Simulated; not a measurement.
Records of electronic-structure calculations.

**Zr2CF2 MXene monolayer in a perpendicular field**

The cell holds 5 atoms: 2 F, 2 Zr and 1 C. Its edges and angles: a = 3.282 Å, b = 3.282 Å, c = 23.136 Å, α = 90.0°, β = 90.0°, γ = 120.0°. Vacuum lies along c.

```yaml
method: plane-wave DFT, PBE-D3(BJ), built-in PAW (and 3 further levels or steps)
program: unnamed code
settings_of_one_run: cutoff 420 eV, 18×18×1 k-mesh, smearing width 0.05 eV, 1 layers, stack Zr2CF2 MXene monolayer, PAW set soft 2
cost: 13 runs, 2.7 min in all on 4 threads of AMD EPYC 9R14 (Zen 4), shared host (the runs of this entry)
notes: The program’s warnings: xc potential rough in thin density. There is no gap over 0.03 eV, with or without the field. The main runs have no spin polarisation; a magnetic state could lie lower and would change these results. The field series itself is without spin-orbit coupling. The MXene’s terminations sit over the metal atoms of its far layer; the site over carbon or nitrogen, which some compounds prefer, was not run.
gap_without_field: none
work_function_upper_face: 3.93 eV
equivalent_conductor_thickness_atoms_held: 5.33 Å
equivalent_conductor_thickness_atoms_relaxed: 5.98 Å
```

The induced dipole equals that of a perfect conductor 5.33 Å thick, while the outer atoms lie 5.14 Å apart. Letting the atoms follow the field adds 0.66 Å to the equivalent conductor thickness: the ionic part of the response.

[Logs are printed without paths, hosts, clocks, repeated set-up lines and the standing remarks that a program may print on its own settings, such as how far it seeks lower states.]

[Hosts, paths, dates, database ids (printed as entryN), source tags and the programs' standing remarks are cut or masked in the printed files.]

[Maps of the electrostatic potential energy from the program leave out the sawtooth potential of an applied field or a dipole correction, so their vacuum need not be flat; planar profiles and work functions include it.]
